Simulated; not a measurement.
```cif
data_ptrh2
_symmetry_space_group_name_H-M 'P 1'
_symmetry_Int_Tables_number 1
_cell_length_a 2.7022
_cell_length_b 2.7022
_cell_length_c 32.8529
_cell_angle_alpha 90.000
_cell_angle_beta 90.000
_cell_angle_gamma 120.000
_cell_volume 207.75
loop_
_atom_site_label
_atom_site_type_symbol
_atom_site_fract_x
_atom_site_fract_y
_atom_site_fract_z
_atom_site_occupancy
Rh1 Rh 0.00000 0.00000 0.16804 1
Pt2 Pt 0.33333 0.66667 0.23630 1
Rh3 Rh 0.66667 0.33333 0.30456 1
_calc_subject 'Rh-Pt-Rh stack of (111) layers: electron–phonon coupling and resistivity'
_calc_method 'DFT PBE, scalar-relativistic, plane waves, PAW'
_calc_program 'unnamed code'
_calc_settings_of_one_run 'cutoff 420 eV, 12×12×1 k-mesh, Methfessel-Paxton occupations, smearing width 0.2 eV, 24×24×1 scattering mesh, 3×3×1 q-mesh'
_calc_cost '9 runs, 46 min in all on 4 threads of Arm Neoverse V2, shared host (the runs of this entry)'
_calc_notes 'Values taken over the cell’s volume include its vacuum. The program’s warnings: symmetry narrowed by fft grid. The resistivity is not converged: the component that moves most changes by 19 % between the two finest meshes at 300 K. No spin–orbit coupling, which matters for Pt. The structure is a hand-built model. A finer rung stopped at an imaginary mode of its scattering step, so the stability of the lattice, and with it these numbers, is not settled. In the run quoted no mode is imaginary at the wavevectors of the 3×3×1 mesh; another run of the session found or stopped at an imaginary mode. Only scattering by harmonic phonons counts; impurities, grain boundaries and thermal expansion are left out. The structure was built by hand as an ordered model, and its stability against other phases was not tested.'
_calc_run 'PBE, q 3×3×1, k 12×12×1, scattering 24×24×1'
_calc_coupling_constant_lambda '0.443'
_calc_log_mean_phonon_energy_omega_log '13.9 meV'
_calc_states_at_the_fermi_level '2.86 states/eV/spin/cell'
_calc_sheet_resistance_at_300_k '187 Ω per square'
_calc_change_between_its_two_finest_scattering_meshes 'λ 2 %, resistivity at 300 K 19 %'
_calc_time_of_that_run '5.1 min'
```

[Logs are printed without paths, hosts, clocks, repeated set-up lines and the standing remarks that a program may print on its own settings, such as how far it seeks lower states.]

[Hosts, paths, dates, database ids (printed as entryN), source tags and the programs' standing remarks are cut or masked in the printed files.]
